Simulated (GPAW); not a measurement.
# Work function of WSi2P4 monolayer at several levels

Wanted: work functions and dipole of WSi2P4 monolayer, with the cost of each level. Where a layer proves gapped, the work function hangs on where the smearing puts the Fermi level, and the band edges take its place.

Main program and level: GPAW 26.7.0; GPAW, PAW setups; layer in a repeated cell with vacuum, relaxation of atoms and in-plane cell, in the first sound run; inputs show where later runs differ.

## Step 1: Starting point

The cell holds 7 atoms: 4 P, 2 Si and 1 W. Its edges and angles: a = 3.480 Å, b = 3.480 Å, c = 22.511 Å, α = 90.0°, β = 90.0°, γ = 120.0°. Vacuum lies along c.

## Step 2: Relaxation

The atoms are relaxed first, since the surface dipole, and with it the work function, follows the positions of the outer layers.

File run.py:

```python
import json
import numpy as np
from ase import Atoms
from ase.filters import FrechetCellFilter
from ase.optimize import BFGS
from gpaw import GPAW, PW

slab = Atoms(
    ['P', 'Si', 'P', 'W', 'P', 'Si', 'P'],
    positions=[
        [0.00000, 0.00000, 7.00000],
        [-0.00000, 2.00918, 7.64444],
        [-0.00000, 2.00918, 9.75444],
        [0.00000, 0.00000, 11.25553],
        [-0.00000, 2.00918, 12.75661],
        [-0.00000, 2.00918, 14.86661],
        [0.00000, 0.00000, 15.51105]],
    cell=[[3.48, 0.0, 0.0], [-1.74, 3.01377, 0.0], [0.0, 0.0, 22.5111]],
    pbc=[True, True, True])

slab.calc = GPAW(mode=PW(600), xc='PBE', kpts={'size': (9, 9, 1), 'gamma': True},
                 occupations={'name': 'fermi-dirac', 'width': 0.05}, nbands='200%',
                 convergence={'density': 1e-05}, maxiter=200,
                 symmetry={'tolerance': 1e-3}, txt='slab.txt')
result = {}
# The in-plane cell is free; stress needs a cell that repeats along all three vectors
path = []
opt = BFGS(FrechetCellFilter(slab, mask=[1, 1, 0, 0, 0, 1]), maxstep=0.2)
opt.attach(lambda: path.append((slab.get_potential_energy(), slab.positions.tolist(), slab.get_forces().tolist())))
result['relaxed'] = bool(opt.run(fmax=0.02, steps=45))
result['path'] = path
result['cell'] = slab.cell.tolist()
print('in-plane lattice', slab.cell.cellpar().round(4)[[0, 1, 5]])
energy = slab.get_potential_energy()
fermi = slab.calc.get_fermi_level()
v = slab.calc.get_electrostatic_potential().mean((0, 1)) - fermi
n = slab.calc.get_pseudo_density().mean((0, 1))
L = slab.cell[2, 2]
z = np.arange(len(v)) * L / len(v)
low, high = slab.positions[:, 2].min(), slab.positions[:, 2].max()
below, above = np.interp([low - 4.8, high + 4.8], z, v)
slopes = [np.interp(x, z, np.gradient(v, z)) for x in (low - 4.8, high + 4.8)]
eps = np.array([[slab.calc.get_eigenvalues(k, s) for k in range(len(slab.calc.get_ibz_k_points()))]
                for s in range(slab.calc.get_number_of_spins())]) - fermi
top, bottom = eps[eps < 0].max(), eps[eps > 0].min()
dipole = slab.get_dipole_moment()[2]
print(f'energy {energy:.4f} eV, Fermi level {fermi:.4f} eV, dipole {dipole:.5f} e A')
print(f'potential 4.8 A off the faces, from the Fermi level: lower {below:.4f} eV, upper {above:.4f} eV')
print(f'slope of the potential there: lower {slopes[0]:.5f}, upper {slopes[1]:.5f} eV/A')
print(f'nearest levels on the mesh: {top:.4f} and {bottom:.4f} eV')
print('magnetic moment', round(slab.get_magnetic_moment(), 3))
result.update(energy=energy, fermi=fermi, dipole=dipole, below=below, above=above, slopes=slopes, edges=[top, bottom],
              z=z.tolist(), v=v.tolist(), n=n.tolist(), positions=slab.positions.tolist(),
              forces=slab.get_forces(apply_constraint=False).tolist(), moments=slab.get_magnetic_moments().tolist())
json.dump(result, open('result.json', 'w'))
```

Command:

```sh
> OMP_NUM_THREADS=1 OPENBLAS_NUM_THREADS=1 python run.py
```

The program printed:

```text
Step          Energy          fmax
BFGS:    0      -43.660972        3.611894
BFGS:    1      -44.351068        3.144981
BFGS:    2      -45.349911        1.279392
BFGS:    3      -45.395617        0.640853
BFGS:    4      -45.444451        0.573027
BFGS:    5      -45.501182        0.701730
BFGS:    6      -45.555841        0.686527
BFGS:    7      -45.594863        0.488793
BFGS:    8      -45.613336        0.350039
BFGS:    9      -45.620392        0.276568
BFGS:   10      -45.624909        0.210317
BFGS:   11      -45.632277        0.277561
BFGS:   12      -45.639106        0.238745
BFGS:   13      -45.642182        0.090564
BFGS:   14      -45.642584        0.011883
in-plane lattice [  3.4639   3.4639 120.    ]
energy -45.6426 eV, Fermi level 1.8901 eV, dipole -0.00089 e A
potential 4.8 A off the faces, from the Fermi level: lower 4.8238 eV, upper 4.8262 eV
slope of the potential there: lower -0.00077, upper -0.00063 eV/A
nearest levels on the mesh: -0.4252 and 0.4251 eV
magnetic moment 0.0
```

Elapsed: 18 min, on 1 thread of Arm Neoverse V1, shared host; peak memory 0.64 GiB.

This step gave:

```
dipole along the normal                    : -8.85e-4 e·Å
levels nearest the Fermi level on the mesh : -0.4252, 0.4251 eV from the Fermi level
```

The electrostatic potential energy of an electron (without an applied field's), less the Fermi level, planar mean oscillates, so the rows of the table below give means over windows of 1 Å about each position, cut where the curve ends. Its maxima inside the range that stand out by 2 % of the span (Å: eV): 7.1: -11.5, 8.7: 1.16, 10.5: -7.47, 12.0: -7.47, 13.8: 1.16, 15.4: -11.5. Its minima: 6.6: -15.2, 7.5: -13.3, 9.8: -13.4, 11.3: -20.1, 12.7: -13.4, 15.0: -13.3, 15.9: -15.2.

The electrostatic potential energy of an electron (without an applied field's), less the Fermi level, planar mean by z; means over each step:

| z (Å) | electrostatic potential energy of an electron (without an applied field's), less the Fermi level, planar mean (eV) |
| --- | --- |
| 0 | 4.82 |
| 1 | 4.82 |
| 2 | 4.82 |
| 3 | 4.82 |
| 4 | 4.78 |
| 5 | 4.06 |
| 6 | -5.05 |
| 7 | -13.0 |
| 8 | -6.62 |
| 9 | -1.24 |
| 10 | -10.5 |
| 11 | -15.2 |
| 12 | -10.4 |
| 13 | -7.76 |
| 14 | -0.755 |
| 15 | -11.4 |
| 16 | -11.9 |
| 17 | 1.63 |
| 18 | 4.65 |
| 19 | 4.82 |
| 20 | 4.83 |
| 21 | 4.83 |
| 22 | 4.83 |

Pseudo valence density, planar mean against z:

| z (Å) | pseudo valence density, planar mean (e/Å³) |
| --- | --- |
| 3 | 7.4e-5 |
| 4 | 0.00139 |
| 5 | 0.0262 |
| 6 | 0.249 |
| 7 | 0.425 |
| 8 | 0.189 |
| 9 | 0.189 |
| 10 | 0.349 |
| 11 | 1.01 |
| 12 | 0.480 |
| 13 | 0.272 |
| 14 | 0.152 |
| 15 | 0.270 |
| 16 | 0.306 |
| 17 | 0.103 |
| 18 | 0.00627 |
| 19 | 3.3e-4 |
| 20 | 1.8e-5 |

The relaxation lowered the energy of the cell by 1.99 eV (energies extrapolated to zero smearing; the optimiser's log prints free energies). The largest force left on a free atom is 0.012 eV/Å.

## Step 3: Plane waves, PBE

The work function is the vacuum plateau of the electrostatic potential less the Fermi level; a dipole layer lets the two faces have plateaus of their own.

This step: GPAW, PAW setups; slab in vacuum (GPAW 26.7.0).

The cell differs from the one that the last finished run ended in (c 22.511 → 23.465 Å).

Edit run.py of step 2 so:

```diff
@@ -3,4 +3,2 @@
 from ase import Atoms
-from ase.filters import FrechetCellFilter
-from ase.optimize import BFGS
 from gpaw import GPAW, PW
@@ -10,25 +8,18 @@
     positions=[
-        [0.00000, 0.00000, 7.00000],
-        [-0.00000, 2.00918, 7.64444],
-        [-0.00000, 2.00918, 9.75444],
-        [0.00000, 0.00000, 11.25553],
-        [-0.00000, 2.00918, 12.75661],
-        [-0.00000, 2.00918, 14.86661],
-        [0.00000, 0.00000, 15.51105]],
-    cell=[[3.48, 0.0, 0.0], [-1.74, 3.01377, 0.0], [0.0, 0.0, 22.5111]],
-    pbc=[True, True, True])
+        [0.00000, -0.00000, 7.00000],
+        [-0.00000, 1.99988, 8.03608],
+        [-0.00000, 1.99988, 10.30122],
+        [0.00000, 0.00000, 11.73232],
+        [-0.00000, 1.99988, 13.16341],
+        [-0.00000, 1.99988, 15.42855],
+        [0.00000, -0.00000, 16.46463]],
+    cell=[[3.46389, -0.0, 0.0], [-1.73194, 2.99982, 0.0], [0.0, 0.0, 23.4646]],
+    pbc=[True, True, False])
 
-slab.calc = GPAW(mode=PW(600), xc='PBE', kpts={'size': (9, 9, 1), 'gamma': True},
+slab.calc = GPAW(mode=PW(400), xc='PBE', kpts={'size': (9, 9, 1), 'gamma': True},
                  occupations={'name': 'fermi-dirac', 'width': 0.05}, nbands='200%',
                  convergence={'density': 1e-05}, maxiter=200,
+                 poissonsolver={'dipolelayer': 'xy'},
                  symmetry={'tolerance': 1e-3}, txt='slab.txt')
 result = {}
-# The in-plane cell is free; stress needs a cell that repeats along all three vectors
-path = []
-opt = BFGS(FrechetCellFilter(slab, mask=[1, 1, 0, 0, 0, 1]), maxstep=0.2)
-opt.attach(lambda: path.append((slab.get_potential_energy(), slab.positions.tolist(), slab.get_forces().tolist())))
-result['relaxed'] = bool(opt.run(fmax=0.02, steps=45))
-result['path'] = path
-result['cell'] = slab.cell.tolist()
-print('in-plane lattice', slab.cell.cellpar().round(4)[[0, 1, 5]])
 energy = slab.get_potential_energy()
```

The program printed:

```text
energy -45.6239 eV, Fermi level 1.6174 eV, dipole 0.00063 e A
potential 4.8 A off the faces, from the Fermi level: lower 4.8303 eV, upper 4.8198 eV
slope of the potential there: lower -0.00006, upper 0.00006 eV/A
nearest levels on the mesh: -0.4253 and 0.4251 eV
magnetic moment 0.0
```

Elapsed: 50 s, on 1 thread; peak memory 0.23 GiB.

Numbers from this step:

| Quantity | Value |
| --- | --- |
| dipole along the normal | 6.30e-4 e·Å |
| levels nearest the Fermi level on the mesh | -0.4253, 0.4251 eV from the Fermi level |
| upper work function | 4.820 eV |
| lower work function | 4.830 eV |
| upper ionisation energy | 5.245 eV |

Table of electrostatic potential energy of an electron (without an applied field's), less the Fermi level, planar mean by z:

z (Å), electrostatic potential energy of an electron (without an applied field's), less the Fermi level, planar mean (eV) and a bar from the least value:
```
      0.0        4.8 ##############################
      0.5        4.8 ##############################
      1.0        4.8 ##############################
      1.5        4.8 ##############################
      2.0        4.8 ##############################
      2.5        4.8 ##############################
      3.0        4.8 ##############################
      3.5        4.8 ##############################
      4.0        4.8 ##############################
      4.5        4.8 ##############################
      5.0        4.7 ##############################
      5.5        4.2 #############################
      6.0        2.4 ###########################
      6.5       -4.5 #################
      7.0      -15.0 ###
      7.5      -11.6 ########
      8.0      -13.3 ######
      8.5       -6.0 ###############
      9.0        0.5 ########################
      9.5        0.0 #######################
     10.0       -8.8 ############
     10.5      -11.9 #######
     11.0       -7.8 #############
     11.5      -17.4 
     12.0      -16.6 #
     12.5       -7.6 #############
     13.0      -12.4 #######
     13.5       -7.9 #############
     14.0        0.2 ########################
     14.5        0.2 ########################
     15.0       -6.7 ##############
     15.5      -13.4 #####
     16.0      -11.7 ########
     16.5      -14.7 ####
     17.0       -3.8 ##################
     17.5        2.6 ###########################
     18.0        4.3 #############################
     18.5        4.7 ##############################
     19.0        4.8 ##############################
     19.5        4.8 ##############################
     20.0        4.8 ##############################
     20.5        4.8 ##############################
     21.0        4.8 ##############################
     21.5        4.8 ##############################
     22.0        4.8 ##############################
     22.5        4.8 ##############################
     23.0        4.8 ##############################
```

Table of pseudo valence density, planar mean by z:

| z (Å) | pseudo valence density, planar mean (e/Å³) |
| --- | --- |
| 3 | 1.9e-5 |
| 4 | 3.4e-4 |
| 5 | 0.00644 |
| 6 | 0.107 |
| 7 | 0.316 |
| 8 | 0.267 |
| 9 | 0.151 |
| 10 | 0.270 |
| 11 | 0.490 |
| 12 | 0.992 |
| 13 | 0.345 |
| 14 | 0.187 |
| 15 | 0.190 |
| 16 | 0.421 |
| 17 | 0.246 |
| 18 | 0.0249 |
| 19 | 0.00137 |
| 20 | 7.4e-5 |

The layer is gapped, so the Fermi level lies somewhere inside the gap, set by smearing and numerics, and these work functions are no property of the material; the band edges below the vacuum level are. The potential is flat to 5.7e-5 eV/Å where it is read, so the vacuum is wide enough.

## Step 4: Self-consistent run: xc = "LDA"

The same geometry under LDA, to see how far the functional moves the levels against the vacuum.

Edit run.py of step 3 so:

```diff
@@ -18,3 +18,3 @@
 
-slab.calc = GPAW(mode=PW(400), xc='PBE', kpts={'size': (9, 9, 1), 'gamma': True},
+slab.calc = GPAW(mode=PW(400), xc='LDA', kpts={'size': (9, 9, 1), 'gamma': True},
                  occupations={'name': 'fermi-dirac', 'width': 0.05}, nbands='200%',
```

The program printed:

```text
energy -50.4700 eV, Fermi level 1.3691 eV, dipole 0.00063 e A
potential 4.8 A off the faces, from the Fermi level: lower 5.0670 eV, upper 5.0565 eV
slope of the potential there: lower -0.00004, upper 0.00004 eV/A
nearest levels on the mesh: -0.4236 and 0.4229 eV
magnetic moment 0.0
```

Elapsed: 49 s, on 1 thread; peak memory 0.23 GiB.

This step gave:

| Item | Value |
| --- | --- |
| dipole along the normal | 6.31e-4 e·Å |
| levels nearest the Fermi level on the mesh | -0.4236, 0.4229 eV from the Fermi level |
| upper work function | 5.056 eV |
| lower work function | 5.067 eV |
| upper ionisation energy | 5.480 eV |

The electrostatic potential energy of an electron (without an applied field's), less the Fermi level, planar mean oscillates, so the rows of the table below give means over windows of 1.68 Å about each position, cut where the curve ends. Its maxima inside the range that stand out by 2 % of the span (Å: eV): 7.5: -11.2, 9.2: 1.43, 10.9: -7.10, 12.6: -7.10, 14.2: 1.42, 15.9: -11.2. Its minima: 7.0: -14.9, 8.0: -13.1, 10.4: -13.0, 11.7: -19.7, 13.1: -13.0, 15.5: -13.1, 16.4: -15.0.

Electrostatic potential energy of an electron (without an applied field's), less the Fermi level, planar mean against z; means over each step:

| z (Å) | electrostatic potential energy of an electron (without an applied field's), less the Fermi level, planar mean (eV) |
| --- | --- |
| 0.84 | 5.07 |
| 2.52 | 5.07 |
| 4.20 | 5.04 |
| 5.88 | 1.41 |
| 7.56 | -12.3 |
| 9.24 | -2.15 |
| 10.92 | -12.0 |
| 12.60 | -11.7 |
| 14.28 | -2.11 |
| 15.96 | -12.3 |
| 17.64 | 1.85 |
| 19.32 | 5.03 |
| 21.00 | 5.06 |
| 22.68 | 5.06 |

Pseudo valence density, planar mean against z:

z (Å), pseudo valence density, planar mean (e/Å³) and a bar:
```
        3       0.00 
        4       0.00 
        5       0.01 
        6       0.11 ###
        7       0.32 ##########
        8       0.27 ########
        9       0.15 #####
       10       0.27 ########
       11       0.49 ###############
       12       0.99 ##############################
       13       0.34 ##########
       14       0.19 ######
       15       0.19 ######
       16       0.42 #############
       17       0.24 #######
       18       0.03 #
       19       0.00 
       20       0.00
```

Force by atom:

| atom | x (eV/Å) | y (eV/Å) | z (eV/Å) | size |
| --- | --- | --- | --- | --- |
| P1 | 0.000 | 0.000 | 0.287 | 0.287 |
| Si2 | 0.000 | 0.000 | -0.003 | 0.003 |
| P3 | 0.000 | 0.000 | 0.337 | 0.337 |
| W4 | 0.000 | 0.000 | 0.000 | 0.000 |
| P5 | 0.000 | 0.000 | -0.337 | 0.337 |
| Si6 | 0.000 | 0.000 | 0.003 | 0.003 |
| P7 | 0.000 | 0.000 | -0.287 | 0.287 |

The highest filled level lies 0.424 eV under the Fermi level, so the ionisation energy from the upper face is 5.056 + 0.424 = 5.480 eV, against 5.245 eV in the base run.

## Step 5: OptPBE vdW: xc = "optPBE-vdW"

The same geometry under optPBE-vdW, to see how far the functional moves the levels against the vacuum (the van der Waals functionals take revPBE setups).

Edit run.py of step 4 so:

```diff
@@ -18,3 +18,3 @@
 
-slab.calc = GPAW(mode=PW(400), xc='LDA', kpts={'size': (9, 9, 1), 'gamma': True},
+slab.calc = GPAW(mode=PW(400), xc='optPBE-vdW', kpts={'size': (9, 9, 1), 'gamma': True},
                  occupations={'name': 'fermi-dirac', 'width': 0.05}, nbands='200%',
```

The program printed:

```text
energy -94.1979 eV, Fermi level 1.5151 eV, dipole 0.00063 e A
potential 4.8 A off the faces, from the Fermi level: lower 5.0410 eV, upper 5.0305 eV
slope of the potential there: lower -0.00012, upper 0.00012 eV/A
nearest levels on the mesh: -0.4327 and 0.4325 eV
magnetic moment 0.0
```

Elapsed: 61 s, on 1 thread; peak memory 0.37 GiB.

Numbers from this step:

```yaml
dipole_along_the_normal: 6.30e-4 e·Å
levels_nearest_the_fermi_level_on_the_mesh: -0.4327, 0.4325 eV from the Fermi level
upper_work_function: 5.031 eV
lower_work_function: 5.041 eV
upper_ionisation_energy: 5.463 eV
```

The highest filled level lies 0.433 eV under the Fermi level, so the ionisation energy from the upper face is 5.031 + 0.433 = 5.463 eV, against 5.245 eV in the base run.

## Step 6: Self-consistent run: xc = "RPBE"

The same geometry under RPBE, to see how far the functional moves the levels against the vacuum.

Edit run.py of step 5 so:

```diff
@@ -18,3 +18,3 @@
 
-slab.calc = GPAW(mode=PW(400), xc='optPBE-vdW', kpts={'size': (9, 9, 1), 'gamma': True},
+slab.calc = GPAW(mode=PW(400), xc='RPBE', kpts={'size': (9, 9, 1), 'gamma': True},
                  occupations={'name': 'fermi-dirac', 'width': 0.05}, nbands='200%',
```

The program printed:

```text
energy -43.1564 eV, Fermi level 1.7132 eV, dipole 0.00063 e A
potential 4.8 A off the faces, from the Fermi level: lower 4.7388 eV, upper 4.7283 eV
slope of the potential there: lower -0.00007, upper 0.00007 eV/A
nearest levels on the mesh: -0.4245 and 0.4244 eV
magnetic moment 0.0
```

It took 51 s on 1 thread; peak memory 0.23 GiB.

This step gave:

```yaml
dipole_along_the_normal: 6.29e-4 e·Å
levels_nearest_the_fermi_level_on_the_mesh: -0.4245, 0.4244 eV from the Fermi level
upper_work_function: 4.728 eV
lower_work_function: 4.739 eV
upper_ionisation_energy: 5.153 eV
```

The electrostatic potential energy of an electron (without an applied field's), less the Fermi level, planar mean oscillates, so the rows of the table below give means over windows of 1.68 Å about each position, cut where the curve ends. Its maxima inside the range that stand out by 2 % of the span (Å: eV): 7.5: -11.5, 9.2: 1.08, 10.9: -7.51, 12.6: -7.51, 14.2: 1.07, 15.9: -11.5. Its minima: 7.0: -15.3, 8.0: -13.5, 10.4: -13.4, 11.7: -20.1, 13.1: -13.4, 15.5: -13.5, 16.4: -15.3.

The electrostatic potential energy of an electron (without an applied field's), less the Fermi level, planar mean by z; means over each step:

| z (Å) | electrostatic potential energy of an electron (without an applied field's), less the Fermi level, planar mean (eV) |
| --- | --- |
| 0.84 | 4.74 |
| 2.52 | 4.74 |
| 4.20 | 4.71 |
| 5.88 | 1.11 |
| 7.56 | -12.6 |
| 9.24 | -2.51 |
| 10.92 | -12.4 |
| 12.60 | -12.1 |
| 14.28 | -2.48 |
| 15.96 | -12.7 |
| 17.64 | 1.55 |
| 19.32 | 4.70 |
| 21.00 | 4.73 |
| 22.68 | 4.73 |

The highest filled level lies 0.424 eV under the Fermi level, so the ionisation energy from the upper face is 4.728 + 0.424 = 5.153 eV, against 5.245 eV in the base run.

## Step 7: Self-consistent run: xc = "revPBE"

The same geometry under revPBE, to see how far the functional moves the levels against the vacuum.

Edit run.py of step 6 so:

```diff
@@ -18,3 +18,3 @@
 
-slab.calc = GPAW(mode=PW(400), xc='RPBE', kpts={'size': (9, 9, 1), 'gamma': True},
+slab.calc = GPAW(mode=PW(400), xc='revPBE', kpts={'size': (9, 9, 1), 'gamma': True},
                  occupations={'name': 'fermi-dirac', 'width': 0.05}, nbands='200%',
```

The program printed:

```text
energy -43.5099 eV, Fermi level 1.6995 eV, dipole 0.00063 e A
potential 4.8 A off the faces, from the Fermi level: lower 4.7388 eV, upper 4.7283 eV
slope of the potential there: lower -0.00007, upper 0.00007 eV/A
nearest levels on the mesh: -0.4247 and 0.4246 eV
magnetic moment 0.0
```

The job ended after 51 s (1 thread; peak memory 0.23 GiB).

Numbers from this step:

```yaml
dipole_along_the_normal: 6.30e-4 e·Å
levels_nearest_the_fermi_level_on_the_mesh: -0.4247, 0.4246 eV from the Fermi level
```

The electrostatic potential energy of an electron (without an applied field's), less the Fermi level, planar mean oscillates, so the rows of the table below give means over windows of 1.68 Å about each position, cut where the curve ends. Its maxima inside the range that stand out by 2 % of the span (Å: eV): 7.5: -11.5, 9.2: 1.11, 10.9: -7.48, 12.6: -7.49, 14.2: 1.10, 15.9: -11.5. Its minima: 7.0: -15.2, 8.0: -13.4, 10.4: -13.4, 11.7: -20.1, 13.1: -13.4, 15.5: -13.4, 16.4: -15.3.

The electrostatic potential energy of an electron (without an applied field's), less the Fermi level, planar mean by z; means over each step:

| z (Å) | electrostatic potential energy of an electron (without an applied field's), less the Fermi level, planar mean (eV) |
| --- | --- |
| 0.84 | 4.74 |
| 2.52 | 4.74 |
| 4.20 | 4.71 |
| 5.88 | 1.12 |
| 7.56 | -12.6 |
| 9.24 | -2.48 |
| 10.92 | -12.4 |
| 12.60 | -12.0 |
| 14.28 | -2.45 |
| 15.96 | -12.6 |
| 17.64 | 1.56 |
| 19.32 | 4.70 |
| 21.00 | 4.73 |
| 22.68 | 4.73 |

The highest filled level lies 0.425 eV under the Fermi level, so the ionisation energy from the upper face is 4.728 + 0.425 = 5.153 eV, against 5.245 eV in the base run.

[end of part 1 of 2]

[Logs are printed without paths, hosts, clocks, repeated set-up lines and the standing remarks that a program may print on its own settings, such as how far it seeks lower states.]

[Hosts, paths, dates, database ids (printed as entryN), source tags and the programs' standing remarks are cut or masked in the printed files.]
